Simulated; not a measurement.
**B on Nb(110): change of the work function**

How does B on the hollow site change the work function of Nb(110) as the layer fills?

Method: plane-wave DFT, PBE, built-in PAW.

This is a report of a sequence of runs, with most program output left out.

### 1. Set-up

The cell holds 4 atoms: 4 Nb. Cell: a = 2.858 Å, b = 2.858 Å, c = 25.000 Å, α = 90.0°, β = 90.0°, γ = 70.5°. Vacuum lies along c.

### 2. The clean slab

The bare slab comes first, as the zero from which every change is counted. The two lowest layers are held at bulk places and the upper ones relax. The dipole correction removes the false field that a one-sided slab makes across the periodic vacuum, so each face gets a flat vacuum level of its own.

File input.yaml:

```yaml
crystal:
  lattice:
    - [2.3334523779, -1.65, 0.0]
    - [2.3334523779, 1.65, 0.0]
    - [0.0, 0.0, 25.0003571337]
  atoms:
    - { symbol: Nb, position: [0.0, 0.0, 0.3599948573] }
    - { symbol: Nb, position: [0.5, 0.5, 0.4533316191] }
    - { symbol: Nb, position: [0.0, 0.0, 0.5466683809] }
    - { symbol: Nb, position: [0.5, 0.5, 0.6400051427] }
kpoints:
  mp_grid: { grid: [12, 12, 1] }
hamiltonian:
  xc: pbe
scf:
  occupations: { method: fermi_dirac, width: 0.1 }
  convergence: { dr2_threshold: 1.0e-08 }
efield:
  axis: 3
  dipole_correction: true
  ramp_position: 0.97
  ramp_width: 0.06
relax:
  f_tol: 0.02
  max_steps: 60
  constraints: [{ sites: [0, 1] }]
output:
  write_potential: true
  write_density: true
  volumetric_format: npy
```

On the command line:

```
$ dft run input.yaml --threads 4 --pin off --max-ram 16384MiB --backend cpu --events-out ev --progress --plain --runs-dir out
```

It took 18 s on 4 threads of Arm Neoverse V1, shared host; peak memory 0.57 GiB; 69 s of CPU time.

The steps of the relaxation:

```
step  energy less that of the first step (eV)  largest force component (eV/Å)
   1                                   0.0000                          0.3894
   2                                   0.0061                          0.5460
   3                                  -0.0148                          0.0045
```

Relaxation step 2 was tried and not accepted.

Forces are held to the 4 operations that the run works with; a distortion that breaks them can't arise in this run.

The atoms that moved most (Å):

```
atom     dx     dy      dz  length
 Nb4  0.000  0.000  -0.054   0.054
 Nb3  0.000  0.000   0.029   0.029
```

This step gave:

| Quantity | Value |
| --- | --- |
| energy at zero smearing | -18207.1363 eV |
| work function, upper face | 4.492 eV |
| work function, lower face | 4.529 eV |
| dipole along the normal | 0.001540 e·Å |
| step between the vacuum levels | -0.03620 eV |

Running mean over 2.333 Å of the planar mean; the ramp of the sawtooth is left out. Electron's electrostatic potential energy less the Fermi level against z:

```
z (Å)  electron's electrostatic potential energy less the Fermi level (eV)
    4                                                                 4.53
    5                                                                 4.51
    6                                                                 4.34
    7                                                                 2.78
    8                                                                -5.88
    9                                                                -11.0
   10                                                                -11.0
   11                                                                -10.9
   12                                                                -10.8
   13                                                                -10.7
   14                                                                -11.2
   15                                                                -11.8
   16                                                                -11.1
   17                                                                -5.33
   18                                                                 2.95
   19                                                                 4.33
   20                                                                 4.48
   21                                                                 4.49
```

The relaxation took 3 steps and lowered the energy by 0.015 eV; the largest force on the free atoms ends at 0.0045 eV/Å.

The work function of the upper face is 4.49 eV.

### 3. Adsorbate added, k-mesh 4×4×1, coverage 0.111 ML

System of this step: Nb36B (B/Nb(110)). The cell holds 37 atoms: 36 Nb and 1 B. Cell: a = 8.574 Å, b = 8.574 Å, c = 26.948 Å, α = 90.0°, β = 90.0°, γ = 70.5°. Vacuum lies along c.

The clean slab as it ended is repeated in the plane and the adsorbate is set on one face; the cell's size fixes the coverage, and the k-mesh shrinks with it to keep the sampling density about even. Adsorbate and upper layers relax, since the dipole depends on the height.

File input.yaml:

```yaml
crystal:
  lattice:
    - [7.0003571337, -4.95, 0.0]
    - [7.0003571337, 4.95, 0.0]
    - [0.0, 0.0, 26.948423305]
  atoms:
    - { symbol: Nb, position: [0.0, 0.0, 0.3339713013] }
    - { symbol: Nb, position: [0.1666666667, 0.1666666667, 0.4205608711] }
    - { symbol: Nb, position: [0.0, 0.0, 0.5082330508] }
    - { symbol: Nb, position: [0.1666666667, 0.1666666667, 0.5917461698] }
    - { symbol: Nb, position: [0.0, 0.3333333333, 0.3339713013] }
    - { symbol: Nb, position: [0.1666666667, 0.5, 0.4205608711] }
    - { symbol: Nb, position: [0.0, 0.3333333333, 0.5082330508] }
    - { symbol: Nb, position: [0.1666666667, 0.5, 0.5917461698] }
[... 25 atom lines left out ...]
    - { symbol: Nb, position: [0.8333333333, 0.8333333333, 0.4205608711] }
    - { symbol: Nb, position: [0.6666666667, 0.6666666667, 0.5082330508] }
    - { symbol: Nb, position: [0.8333333333, 0.8333333333, 0.5917461698] }
    - { symbol: B, position: [0.28, 0.28, 0.6660286987] }
kpoints:
  mp_grid: { grid: [4, 4, 1] }
hamiltonian:
  xc: pbe
scf:
  occupations: { method: fermi_dirac, width: 0.1 }
  convergence: { dr2_threshold: 1.0e-08 }
efield:
  axis: 3
  dipole_correction: true
  ramp_position: 0.97
  ramp_width: 0.06
relax:
  f_tol: 0.02
  max_steps: 60
  constraints:
    - { sites: [0, 1, 4, 5, 8, 9, 12, 13, 16, 17, 20, 21, 24, 25, 28, 29, 32, 33] }
output:
  write_potential: true
  write_density: true
  volumetric_format: npy
```

Wall time 47 min (4 threads); peak memory 9.5 GiB; 3.1 h of CPU time.

Relaxation path:

```
step  energy less that of the first step (eV)  largest force component (eV/Å)
   1                                   0.0000                          3.0300
   2                                  -0.8219                          2.7602
   3                                  -1.3612                          1.4633
   4                                  -1.6230                          0.5417
   5                                  -1.7880                          0.3723
   6                                  -1.9014                          0.3639
   7                                  -1.9968                          0.2294
   8                                  -2.0520                          0.2202
   9                                  -2.0440                          0.4314
  10                                  -2.0736                          0.0563
  11                                  -2.0832                          0.0982
  12                                  -2.0973                          0.1958
  13                                  -2.1028                          0.2892
  14                                  -2.1149                          0.1117
  15                                  -2.1198                          0.0328
  16                                  -2.1200                          0.0178
```

Relaxation step 9 was tried and not accepted.

Forces are held to the 2 operations that the run works with; a distortion that breaks them can't arise in this run.

The atoms that moved most (Å):

```
atom      dx      dy      dz  length
 B37   0.747   0.000  -1.574   1.742
 Nb8   0.000   0.445   0.087   0.454
Nb16   0.000  -0.445   0.087   0.454
Nb19   0.000   0.000   0.128   0.128
Nb27  -0.001  -0.054  -0.074   0.092
Nb11  -0.001   0.054  -0.074   0.092
 Nb4   0.087   0.000   0.014   0.088
Nb20  -0.086   0.000   0.015   0.088
```

Final coordinates:

```
Nb B
1.0
     7.00036   -4.95000    0.00000
     7.00036    4.95000    0.00000
     0.00000    0.00000   26.94842
Nb B
36 1
Cartesian
  0.0000 0.0000 9.0000
  2.3335 0.0000 11.3335
  0.0391 0.0000 13.6900
  2.4204 0.0000 15.9609
  2.3335 1.6500 9.0000
  4.6669 1.6500 11.3335
  2.3463 1.6588 13.6937
  4.6668 2.0952 16.0337
  4.6669 3.3000 9.0000
  7.0004 3.3000 11.3335
  4.6662 3.3542 13.6216
  7.0792 3.3292 15.9656
  2.3335 -1.6500 9.0000
  4.6669 -1.6500 11.3335
  2.3463 -1.6588 13.6937
  4.6668 -2.0952 16.0337
  4.6669 0.0000 9.0000
  7.0004 0.0000 11.3335
  4.6669 0.0000 13.8240
  6.9140 0.0000 15.9617
  7.0004 1.6500 9.0000
  9.3338 1.6500 11.3335
  6.9878 1.6590 13.6937
  9.2555 1.6204 15.9662
  4.6669 -3.3000 9.0000
  7.0004 -3.3000 11.3335
  4.6662 -3.3542 13.6216
  7.0792 -3.3292 15.9656
  7.0004 -1.6500 9.0000
  9.3338 -1.6500 11.3335
  6.9878 -1.6590 13.6937
  9.2555 -1.6204 15.9662
  9.3338 0.0000 9.0000
  11.6673 0.0000 11.3335
  9.2937 0.0000 13.6904
  11.6684 0.0000 15.9420
  4.6673 0.0000 16.3748
```

Numbers from this step:

```
energy at zero smearing        : -164019.8049 eV
work function, upper face      : 4.610 eV
work function, lower face      : 4.530 eV
dipole along the normal        : -0.03067 e·Å
step between the vacuum levels : 0.08008 eV
```

Running mean over 2.333 Å of the planar mean; the ramp of the sawtooth is left out. The electron's electrostatic potential energy less the Fermi level by z:

z (Å), electron's electrostatic potential energy less the Fermi level (eV) and a bar from the least value:
```
      3.5        4.5 ##############################
      4.0        4.5 ##############################
      4.5        4.5 ##############################
      5.0        4.5 ##############################
      5.5        4.5 ##############################
      6.0        4.3 #############################
      6.5        3.9 #############################
      7.0        2.8 ###########################
      7.5       -0.5 ####################
      8.0       -5.9 ###########
      8.5       -9.9 ###
      9.0      -11.1 #
      9.5      -11.1 #
     10.0      -11.0 #
     10.5      -10.9 #
     11.0      -10.9 #
     11.5      -10.9 #
     12.0      -10.8 #
     12.5      -10.7 ##
     13.0      -10.8 ##
     13.5      -10.9 #
     14.0      -11.1 #
     14.5      -11.4 
     15.0      -11.6 
     15.5      -11.6 
     16.0      -11.4 
     16.5      -10.1 ###
     17.0       -5.9 ###########
     17.5       -0.4 #####################
     18.0        2.9 ###########################
     18.5        4.1 #############################
     19.0        4.4 ##############################
     19.5        4.6 ##############################
     20.0        4.6 ##############################
     20.5        4.6 ##############################
     21.0        4.6 ##############################
     21.5        4.6 ##############################
     22.0        4.6 ##############################
     22.5        4.6 ##############################
     23.0        4.6 ##############################
     23.5        4.6 ##############################
```

The relaxation took 16 steps and lowered the energy by 2.1 eV; the largest force on the free atoms ends at 0.018 eV/Å.

The covered face has 4.61 eV, +0.12 eV against the clean one; the bare back face has moved by +0.00 eV, a measure of how thin the slab is.

(Continued in part 2 of 2.)

[Logs are printed without paths, hosts, clocks, repeated set-up lines and the standing remarks that a program may print on its own settings, such as how far it seeks lower states.]

[Hosts, paths, dates, database ids (printed as entryN), source tags and the programs' standing remarks are cut or masked in the printed files.]

[Maps of the electrostatic potential energy from the program leave out the sawtooth potential of an applied field or a dipole correction, so their vacuum need not be flat; planar profiles and work functions include it.]
